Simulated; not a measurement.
# Simulated STM of Mo(110)-(2x2)-Cu, hollow site

What would an STM show on Mo(110)-(2x2)-Cu, hollow site at several biases?

Method: plane-wave DFT, PBE, built-in PAW, in the first sound run; inputs show where later runs differ.

## Step 1: The structure

The cell holds 17 atoms: 16 Mo and 1 Cu. Its edges and angles: a = 5.456 Å, b = 5.456 Å, c = 26.175 Å, α = 90.0°, β = 90.0°, γ = 70.5°. Vacuum lies along c.

## Step 2: Relaxing the slab

The structure is relaxed first, because levels and dipoles at a surface follow the positions of the outer atoms.

The input, input.yaml:

```yaml
crystal:
  lattice:
    - [5.4559600438, 0.0, 0.0]
    - [1.8186533479, 5.1439284598, 0.0]
    - [0.0, 0.0, 26.1746883198]
  atoms:
    - { symbol: Mo, position: [0.0, 0.0, 0.3247412117] }
    - { symbol: Mo, position: [0.0, 0.5, 0.3247412117] }
    - { symbol: Mo, position: [0.5, 0.0, 0.3247412117] }
    - { symbol: Mo, position: [0.5, 0.5, 0.3247412117] }
    - { symbol: Mo, position: [0.25, 0.25, 0.40983817] }
    - { symbol: Mo, position: [0.25, 0.75, 0.40983817] }
    - { symbol: Mo, position: [0.75, 0.25, 0.40983817] }
    - { symbol: Mo, position: [0.75, 0.75, 0.40983817] }
    - { symbol: Mo, position: [0.0, 0.0, 0.4949351283] }
    - { symbol: Mo, position: [0.0, 0.5, 0.4949351283] }
    - { symbol: Mo, position: [0.5, 0.0, 0.4949351283] }
    - { symbol: Mo, position: [0.5, 0.5, 0.4949351283] }
    - { symbol: Mo, position: [0.25, 0.25, 0.5800320866] }
    - { symbol: Mo, position: [0.25, 0.75, 0.5800320866] }
    - { symbol: Mo, position: [0.75, 0.25, 0.5800320866] }
    - { symbol: Mo, position: [0.75, 0.75, 0.5800320866] }
    - { symbol: Cu, position: [0.42, 0.42, 0.6752587883] }
kpoints:
  mp_grid: { grid: [6, 6, 1] }
hamiltonian:
  xc: pbe
scf:
  occupations: { method: fermi_dirac, width: 0.1 }
  convergence: { dr2_threshold: 1.0e-08 }
efield:
  axis: 3
  dipole_correction: true
  ramp_position: 0.97
  ramp_width: 0.06
relax:
  f_tol: 0.015
  max_steps: 90
  constraints: [{ sites: [0, 1, 2, 3, 4, 5, 6, 7] }]
output:
  write_potential: true
  write_density: true
  volumetric_format: npy
```

Run with:

```bash
> dft run input.yaml --threads 4 --pin off --max-ram 12288MiB --backend cpu --events-out ev --progress --plain --runs-dir out
```

Numbers of over 12 decimals in the logs are rounded to 6 here.

The log of the run:

```text
Engine: dft, aarch64-unknown-linux-gnu
Pseudopotentials: kind: paw
Pseudopotential: Mo, paw, valence charge 14, recommended cutoff 420 eV (normal), Mo.paw
Pseudopotential: Cu, paw, valence charge 19, recommended cutoff 420 eV (normal), Cu.paw
Functional definition: PBE
  parameter kappa = 0.804
  parameter beta = 0.066725
  exchange = pbe_x(kappa = kappa, mu = beta*pi^2/3)
  correlation = pbe_c(beta = beta)
Crystal: 17 atoms, lattice volume = 734.594 Å³
Basis set: ecut = 420 eV, 14319 PW (Γ), exchange–correlation on 80×80×360 points (8 copies of the dense FFT grid, shifted against one another)
Bands: 146, of which v1, the nominal top of the filled ones, is band 122 counted from 1 (121 counted from 0)
Symmetry: 2 space group operations
Space group: Cm (ITA 8), of the structure as read, at distance tolerance 9.0e-5 Å
k-points: 13 of 36 (time reversal used)
Non-local potential: Mo, projectors of the file, l = 0: 3, l = 1: 2, l = 2: 2, l = 3: 1
Non-local potential: Cu, projectors of the file, l = 0: 3, l = 1: 2, l = 2: 3, l = 3: 1
PAW form: soft (Blöchl's): semilocal exchange-correlation on the pseudo side does not see the compensation charge
PAW one-centre angular grid: Mo, 590 points (default); XC on 64 Gauss nodes
PAW one-centre angular grid: Cu, 590 points (default); XC on 64 Gauss nodes
Initial density: superposition of atomic densities (neutral atoms: chi_scale 0, normalization atom), corrected by the library's trained network
Initial wavefunctions: pseudopotential atomic-orbital guess
Functional: x = pbe(κ = 0.804, μ = 0.219515), c = pbe(β = 0.066725)
SCF iter   1: F=—  HF=-85911.028010 eV  |F-HF|=—  |Δ(HF+E_count)|=         —  Δρ=4.84e-3  dr2=3.55e0  ethr=1.77e-3  p=0.246 e·Å  D=6.05e-2 V/Å  ΔV_dip=-1.58 eV  dr2_dipole=2.32e0  V_vac-E_F(+/−)=3.31/4.90 eV  ⟨swp⟩=8.9  Hψ=9322  notcnv=0
efield: sawtooth ramp at fractional position 0.9700 (set: `efield.ramp_position`, or a place that a band, a saddle search or an elastic batch's reference lends), width 0.0600; the density the first Hamiltonian is built on has a dipole p = 0.246 e·Å; the dipole correction subtracts the counter field D = 6.05e-2 V/Å, which shifts the + side's vacuum level by -1.58 eV against the − side's; the planar-averaged density in the ramp window peaks in size at 3.2e-5 e/Å³
preconditioner: auto → LDOS  [metal: Δε(μ)=0.017 eV  Ē_g=3.748 eV  σ=0.100 eV  W_gap=0.04  n_scr=126 (ndim 8)  ℏωp=14.2 eV  f_vac=0.561  D(μ)=14.00/eV (n_scr^D=80)  β→1.0]
SCF iter   2: F=—  HF=-85910.940080 eV  |F-HF|=—  |Δ(HF+E_count)|=   8.79e-2  Δρ=2.44e-3  dr2=6.06e-2  ethr=1.46e-3  p=0.123 e·Å  D=3.03e-2 V/Å  ΔV_dip=-0.79 eV  dr2_dipole=1.50e-3  V_vac-E_F(+/−)=3.86/4.65 eV  ⟨swp⟩=2.1  Hψ=2319  notcnv=0
SCF iter   3: F=—  HF=-85910.943622 eV  |F-HF|=—  |Δ(HF+E_count)|=   3.54e-3  Δρ=2.99e-3  dr2=5.38e-2  ethr=2.50e-5  p=0.139 e·Å  D=3.43e-2 V/Å  ΔV_dip=-0.90 eV  dr2_dipole=1.73e-5  V_vac-E_F(+/−)=3.76/4.66 eV  ⟨swp⟩=3.0  Hψ=4027  notcnv=0
SCF iter   4: F=—  HF=-85910.936604 eV  |F-HF|=—  |Δ(HF+E_count)|=   7.02e-3  Δρ=1.83e-3  dr2=1.48e-2  ethr=2.21e-5  p=0.124 e·Å  D=3.05e-2 V/Å  ΔV_dip=-0.80 eV  dr2_dipole=8.85e-5  V_vac-E_F(+/−)=3.85/4.65 eV  ⟨swp⟩=3.0  Hψ=3889  notcnv=0
SCF iter   5: F=—  HF=-85910.933819 eV  |F-HF|=—  |Δ(HF+E_count)|=   2.79e-3  Δρ=3.07e-4  dr2=7.08e-4  ethr=6.10e-6  p=0.125 e·Å  D=3.07e-2 V/Å  ΔV_dip=-0.80 eV  dr2_dipole=2.28e-7  V_vac-E_F(+/−)=3.84/4.64 eV  ⟨swp⟩=2.5  Hψ=3492  notcnv=0
SCF iter   6: F=—  HF=-85910.933685 eV  |F-HF|=—  |Δ(HF+E_count)|=   1.34e-4  Δρ=1.44e-4  dr2=1.11e-4  ethr=2.91e-7  p=0.124 e·Å  D=3.05e-2 V/Å  ΔV_dip=-0.80 eV  dr2_dipole=6.15e-7  V_vac-E_F(+/−)=3.84/4.64 eV  ⟨swp⟩=2.3  Hψ=3252  notcnv=0
SCF iter   7: F=—  HF=-85910.933701 eV  |F-HF|=—  |Δ(HF+E_count)|=   1.60e-5  Δρ=2.47e-5  dr2=5.05e-6  ethr=4.55e-8  p=0.123 e·Å  D=3.04e-2 V/Å  ΔV_dip=-0.79 eV  dr2_dipole=3.16e-7  V_vac-E_F(+/−)=3.84/4.64 eV  ⟨swp⟩=2.2  Hψ=3518  notcnv=0
SCF iter   8: F=—  HF=-85910.933912 eV  |F-HF|=—  |Δ(HF+E_count)|=   2.11e-4  Δρ=5.31e-6  dr2=3.35e-7  ethr=2.08e-9  p=0.123 e·Å  D=3.03e-2 V/Å  ΔV_dip=-0.79 eV  dr2_dipole=7.86e-9  V_vac-E_F(+/−)=3.84/4.64 eV  ⟨swp⟩=3.1  Hψ=3875  notcnv=0
SCF iter   9: F=—  HF=-85910.933913 eV  |F-HF|=—  |Δ(HF+E_count)|=   6.04e-7  Δρ=3.51e-6  dr2=1.26e-7  ethr=1.38e-10  p=0.123 e·Å  D=3.03e-2 V/Å  ΔV_dip=-0.79 eV  dr2_dipole=1.77e-9  V_vac-E_F(+/−)=3.84/4.64 eV  ⟨swp⟩=3.3  Hψ=4268  notcnv=0
SCF iter  10: F=—  HF=-85910.933913 eV  |F-HF|=—  |Δ(HF+E_count)|=   4.96e-8  Δρ=2.59e-6  dr2=4.70e-8  ethr=5.18e-11  p=0.123 e·Å  D=3.03e-2 V/Å  ΔV_dip=-0.79 eV  dr2_dipole=5.08e-10  V_vac-E_F(+/−)=3.84/4.64 eV  ⟨swp⟩=2.2  Hψ=2770  notcnv=0
SCF iter  11: F=-85910.933913 eV  HF=-85910.933913 eV  |F-HF|=3.27e-9  |Δ(HF+E_count)|=   6.66e-9  Δρ=6.13e-7  dr2=2.92e-9  ethr=4.12e-12  p=0.123 e·Å  D=3.03e-2 V/Å  ΔV_dip=-0.79 eV  dr2_dipole=1.87e-11  V_vac-E_F(+/−)=3.84/4.63 eV  ⟨swp⟩=8.2  Hψ=13242  notcnv=0
SCF 1 converged in 11 iterations: F = -85910.933913 eV  dr2 = 2.92e-9
  greatest PAW one-centre occupation: 1.000 electrons in one spin orbital (limit 2), on the Cu atom at site 16 (counted from 0), in its partial waves of l = 0
relax step   1: F+E_penalty+E_count = -85910.93391294 eV  Δ(F+E_penalty+E_count) = +0.000e0 eV  max|allowed force component| = 1.739e0 eV/Å  Δτ_max = 0.0000 Å  (11 SCF iters, accepted)
Initial density: handed on by an earlier stage of this run
Initial wavefunctions: those handed on with the density
iter 1 solved again at ethr=4.01e-4 eV; its pass at ethr=3.10e-3 eV (dr2=9.75e-1 eV) is discarded
SCF iter   1: F=—  HF=-85911.362864 eV  |F-HF|=—  |Δ(HF+E_count)|=         —  Δρ=1.03e-2  dr2=1.05e0  ethr=4.01e-4  p=0.123 e·Å  D=3.03e-2 V/Å  ΔV_dip=-0.79 eV  dr2_dipole=8.48e-3  V_vac-E_F(+/−)=3.85/4.64 eV  ⟨swp⟩=1.3  Hψ=5931  notcnv=0
efield: sawtooth ramp at fractional position 0.9700 (set: `efield.ramp_position`, or a place that a band, a saddle search or an elastic batch's reference lends), width 0.0600; the density the first Hamiltonian is built on has a dipole p = 0.123 e·Å; the dipole correction subtracts the counter field D = 3.03e-2 V/Å, which shifts the + side's vacuum level by -0.79 eV against the − side's; the planar-averaged density in the ramp window peaks in size at 2.9e-6 e/Å³
preconditioner: auto → LDOS  [metal: Δε(μ)=0.037 eV  Ē_g=3.721 eV  σ=0.100 eV  W_gap=0.09  n_scr=126 (ndim 8)  ℏωp=14.2 eV  f_vac=0.563  D(μ)=13.93/eV (n_scr^D=80)  β→1.0]
[...]
SCF iter   1: F=—  HF=-85911.603823 eV  |F-HF|=—  |Δ(HF+E_count)|=         —  Δρ=9.51e-4  dr2=4.14e-3  ethr=2.04e-5  p=0.090 e·Å  D=2.21e-2 V/Å  ΔV_dip=-0.58 eV  dr2_dipole=1.19e-4  V_vac-E_F(+/−)=4.06/4.64 eV  ⟨swp⟩=3.5  Hψ=4376  notcnv=0
efield: sawtooth ramp at fractional position 0.9700 (set: `efield.ramp_position`, or a place that a band, a saddle search or an elastic batch's reference lends), width 0.0600; the density the first Hamiltonian is built on has a dipole p = 0.090 e·Å; the dipole correction subtracts the counter field D = 2.21e-2 V/Å, which shifts the + side's vacuum level by -0.58 eV against the − side's; the planar-averaged density in the ramp window peaks in size at 4.4e-6 e/Å³
preconditioner: auto → LDOS  [metal: Δε(μ)=0.018 eV  Ē_g=3.843 eV  σ=0.100 eV  W_gap=0.04  n_scr=126 (ndim 8)  ℏωp=14.2 eV  f_vac=0.570  D(μ)=14.60/eV (n_scr^D=88)  β→1.0]
SCF iter   2: F=—  HF=-85911.602578 eV  |F-HF|=—  |Δ(HF+E_count)|=   1.25e-3  Δρ=3.90e-4  dr2=1.29e-3  ethr=1.70e-6  p=0.089 e·Å  D=2.20e-2 V/Å  ΔV_dip=-0.58 eV  dr2_dipole=4.56e-5  V_vac-E_F(+/−)=4.06/4.64 eV  ⟨swp⟩=3.0  Hψ=4164  notcnv=0
SCF iter   3: F=—  HF=-85911.602338 eV  |F-HF|=—  |Δ(HF+E_count)|=   2.40e-4  Δρ=2.86e-4  dr2=3.81e-4  ethr=5.31e-7  p=0.090 e·Å  D=2.22e-2 V/Å  ΔV_dip=-0.58 eV  dr2_dipole=1.93e-6  V_vac-E_F(+/−)=4.06/4.64 eV  ⟨swp⟩=3.0  Hψ=3663  notcnv=0
SCF iter   4: F=—  HF=-85911.602284 eV  |F-HF|=—  |Δ(HF+E_count)|=   5.33e-5  Δρ=8.81e-5  dr2=4.51e-5  ethr=1.57e-7  p=0.090 e·Å  D=2.21e-2 V/Å  ΔV_dip=-0.58 eV  dr2_dipole=4.38e-6  V_vac-E_F(+/−)=4.06/4.64 eV  ⟨swp⟩=3.0  Hψ=3684  notcnv=0
SCF iter   5: F=—  HF=-85911.602271 eV  |F-HF|=—  |Δ(HF+E_count)|=   1.34e-5  Δρ=3.08e-5  dr2=6.54e-6  ethr=1.86e-8  p=0.090 e·Å  D=2.21e-2 V/Å  ΔV_dip=-0.58 eV  dr2_dipole=1.03e-6  V_vac-E_F(+/−)=4.06/4.64 eV  ⟨swp⟩=2.8  Hψ=3607  notcnv=0
SCF iter   6: F=—  HF=-85911.602495 eV  |F-HF|=—  |Δ(HF+E_count)|=   2.24e-4  Δρ=2.14e-5  dr2=2.98e-6  ethr=2.69e-9  p=0.090 e·Å  D=2.21e-2 V/Å  ΔV_dip=-0.58 eV  dr2_dipole=1.85e-7  V_vac-E_F(+/−)=4.06/4.64 eV  ⟨swp⟩=2.2  Hψ=3034  notcnv=0
SCF iter   7: F=—  HF=-85911.602495 eV  |F-HF|=—  |Δ(HF+E_count)|=   8.03e-8  Δρ=6.97e-6  dr2=2.82e-7  ethr=1.23e-9  p=0.090 e·Å  D=2.21e-2 V/Å  ΔV_dip=-0.58 eV  dr2_dipole=7.39e-9  V_vac-E_F(+/−)=4.06/4.64 eV  ⟨swp⟩=2.2  Hψ=3077  notcnv=0
SCF iter   8: F=—  HF=-85911.602495 eV  |F-HF|=—  |Δ(HF+E_count)|=   1.88e-8  Δρ=8.41e-7  dr2=1.09e-8  ethr=1.16e-10  p=0.090 e·Å  D=2.21e-2 V/Å  ΔV_dip=-0.58 eV  dr2_dipole=1.74e-9  V_vac-E_F(+/−)=4.06/4.64 eV  ⟨swp⟩=2.8  Hψ=3781  notcnv=0
SCF iter   9: F=—  HF=-85911.602495 eV  |F-HF|=—  |Δ(HF+E_count)|=   1.14e-7  Δρ=1.26e-6  dr2=1.25e-8  ethr=4.12e-12  p=0.090 e·Å  D=2.21e-2 V/Å  ΔV_dip=-0.58 eV  dr2_dipole=2.43e-9  V_vac-E_F(+/−)=4.06/4.64 eV  ⟨swp⟩=10.0  Hψ=12832  notcnv=0
SCF iter  10: F=-85911.602495 eV  HF=-85911.602495 eV  |F-HF|=2.02e-9  |Δ(HF+E_count)|=   3.81e-9  Δρ=3.53e-7  dr2=1.18e-9  ethr=4.12e-12  p=0.090 e·Å  D=2.21e-2 V/Å  ΔV_dip=-0.58 eV  dr2_dipole=1.87e-10  V_vac-E_F(+/−)=4.06/4.64 eV  ⟨swp⟩=7.4  Hψ=11970  notcnv=0
SCF 9 converged in 10 iterations: F = -85911.602495 eV  dr2 = 1.18e-9
relax step   9: F+E_penalty+E_count = -85911.60249518 eV  Δ(F+E_penalty+E_count) = -8.322e-5 eV  max|allowed force component| = 6.014e-3 eV/Å  Δτ_max = 0.0380 Å  (10 SCF iters, accepted)
NSCF: frozen V_eff on 13 k-points
the band table was solved once a step of the walk had ended and its energy, with any forces and stress, was formed, with the checks that follow a solve (7483 applications of the Hamiltonian). They found nothing against the state; the energy, forces and stress were not computed again (output.eigenvalues in the input reference)
SCF converged after 10 iterations
Free energy (F): -85911.602495 eV
Harris-Foulkes:  -85911.602495 eV  (|F-HF|=2.02e-9)
Internal energy: -85911.115476 eV  (E = F + TS)
E sigma→0 (E₀):  -85911.358986 eV
Entropy (-TS):   -0.487019 eV (-28.648 meV/atom)
Fermi energy:    4.737010 eV
Dipole field:    D = 0.022084 V/Å  (p = 0.089653 e·Å, saw-weighted, corrected)
Work function:   Φ+ = 4.0620 eV   Φ− = 4.6401 eV
Levels:          The Fermi level and band energies are counted from a zero that moves with the ramp; work functions are not
--- Per-component energies (eV) ---
  E_band       = -5100.807333
  E_kinetic    = 7334.318607
  E_local      = -350130.958772  (includes V_loc(G=0)·N_el)
  E_nonlocal   = 2685.090079
  E_hartree    = 170764.744590
  E_xc         = -3010.274261
  E_vxc        = -3759.008210  (∫ρ·V_xc dr)
  E_paw        = -52888.176704  (= ΣΔE_a)
  E_vpaw       = -2764.263064  (= ΣTr[D̂ρ^β])
  E_aug_tail   = 0.000979  (compensation charges beyond the density's cutoff)
  E_efield     = 0.000990  (sawtooth field / dipole correction)
  E_vefield    = 4.527861  (∫n·V_field dr)
  E_ewald      = 139334.139016
  E_smearing   = -0.487019  (= −TS)
  E_closure    = -0.000000  (closes the sum)
  Σ components = -85911.602495   (vs F -85911.602495, Δ=0.00e0)
--- Forces (eV/Å), atoms counted from 1 ---
  atom   1  Mo     0.00005497     0.00003887     0.47678926
  atom   2  Mo     0.00000788    -0.00000143     0.53125307
  atom   3  Mo     0.00000128     0.00000791     0.53125307
  atom   4  Mo     0.00005106     0.00003611     0.51271964
  atom   5  Mo     0.03305722     0.02337498    -0.53390353
  atom   6  Mo     0.00570395    -0.00798245    -0.49031908
  atom   7  Mo    -0.00562461     0.00803855    -0.49031908
  atom   8  Mo    -0.03300873    -0.02334070    -0.53374623
  atom   9  Mo     0.00042323     0.00029927    -0.00349550
  atom  10  Mo     0.00013152     0.00098468    -0.00108183
  atom  11  Mo     0.00097220    -0.00020423    -0.00108183
  atom  12  Mo     0.00067083     0.00047435    -0.00601404
  atom  13  Mo    -0.00104169    -0.00073658    -0.00209662
  atom  14  Mo     0.00053509    -0.00416075     0.00256762
  atom  15  Mo    -0.00374443     0.00189140     0.00256762
  atom  16  Mo     0.00219459     0.00155181    -0.00018663
  atom  17  Cu    -0.00038434    -0.00027177     0.00507543
  max |Σ_I F_I| component: 1.86e-5 eV/Å
--- Band table (eV; the first three rows and the last of 13) ---
  k-point 0: bands = [... 118 lower, 5.3974, 5.4832, 5.6475, 5.6809, 5.7041, 5.7269, 5.7553, 5.9035, ... 20 higher]
  k-point 1: bands = [... 118 lower, 5.0935, 5.2509, 5.3135, 5.3713, 5.4158, 5.6796, 5.7533, 5.7760, ... 20 higher]
  k-point 2: bands = [... 118 lower, 4.3394, 4.3669, 4.5611, 4.7970, 5.0372, 5.2521, 5.3076, 5.4858, ... 20 higher]
  k-point 12: bands = [... 118 lower, 3.9777, 4.0063, 4.0388, 4.0424, 4.0831, 4.2104, 4.2665, 4.6410, ... 20 higher]
--- Relaxed structure (9 steps of the walk, 9 accepted, 0 SCFs on fresh bases) ---
  F+E_penalty+E_count = -85911.60249518 eV   max|allowed force component| = 6.014e-3 eV/Å
  atoms:
    - { symbol: Mo, position: [0.0, 0.0, 0.3247412117] }
    - { symbol: Mo, position: [2.7755575615628914e-17, 0.5, 0.3247412117] }
    - { symbol: Mo, position: [0.5, 0.0, 0.3247412117] }
    - { symbol: Mo, position: [0.5, 0.500000, 0.3247412117] }
    - { symbol: Mo, position: [0.25, 0.250000, 0.40983817] }
    - { symbol: Mo, position: [0.250000, 0.750000, 0.40983817] }
    - { symbol: Mo, position: [0.75, 0.250000, 0.40983817] }
    - { symbol: Mo, position: [0.75, 0.750000, 0.40983817] }
    - { symbol: Mo, position: [4.6020958880019565e-6, 4.602095888001897e-6, 0.494277] }
    - { symbol: Mo, position: [1.2899690262885288e-5, 0.499996, 0.495824] }
    - { symbol: Mo, position: [0.499996, 1.2899690262877013e-5, 0.495824] }
    - { symbol: Mo, position: [0.499998, 0.499998, 0.496007] }
    - { symbol: Mo, position: [0.251495, 0.251495, 0.579925] }
    - { symbol: Mo, position: [0.241424, 0.758654, 0.577530] }
    - { symbol: Mo, position: [0.758654, 0.241424, 0.577530] }
    - { symbol: Mo, position: [0.748542, 0.748542, 0.579912] }
    - { symbol: Cu, position: [0.500141, 0.500141, 0.651490] }
```

It took 8.1 min on 4 threads of Arm Neoverse V1, shared host; peak memory 2.6 GiB.

The steps of the relaxation:

```csv
step,energy less that of the first step (eV),largest force component (eV/Å)
1,0.0000,1.7391
2,-0.3404,1.3600
3,-0.5506,0.5475
4,-0.6241,0.2302
5,-0.6468,0.1011
6,-0.6646,0.0369
7,-0.6671,0.0574
8,-0.6685,0.0070
9,-0.6686,0.0060
```

The run keeps the 2 symmetry operations that it works with, so distortions that break them were not tested.

The atoms that moved most (Å):

```csv
atom,dx,dy,dz,length
Cu17,0.583,0.412,-0.622,0.947
Mo14,-0.031,0.045,-0.065,0.085
Mo15,0.032,-0.044,-0.065,0.085
Mo12,0.000,0.000,0.028,0.028
Mo11,0.000,0.000,0.023,0.023
Mo10,0.000,0.000,0.023,0.023
Mo9,0.000,0.000,-0.017,0.017
Mo13,0.011,0.008,-0.003,0.014
```

Numbers from this step:

- energy at zero smearing: -85911.3590 eV
- work function, upper face: 4.062 eV
- work function, lower face: 4.640 eV
- dipole along the normal: 0.08965 e·Å
- step between the vacuum levels: -0.5780 eV

The relaxation took 9 steps and lowered the energy by 0.67 eV; the largest force on the free atoms ends at 0.0060 eV/Å.

The work function of the upper face is 4.06 eV.

(Part 1 of 4 ends here.)

[Logs are printed without paths, hosts, clocks, repeated set-up lines and the standing remarks that a program may print on its own settings, such as how far it seeks lower states.]

[Hosts, paths, dates, database ids (printed as entryN), source tags and the programs' standing remarks are cut or masked in the printed files.]
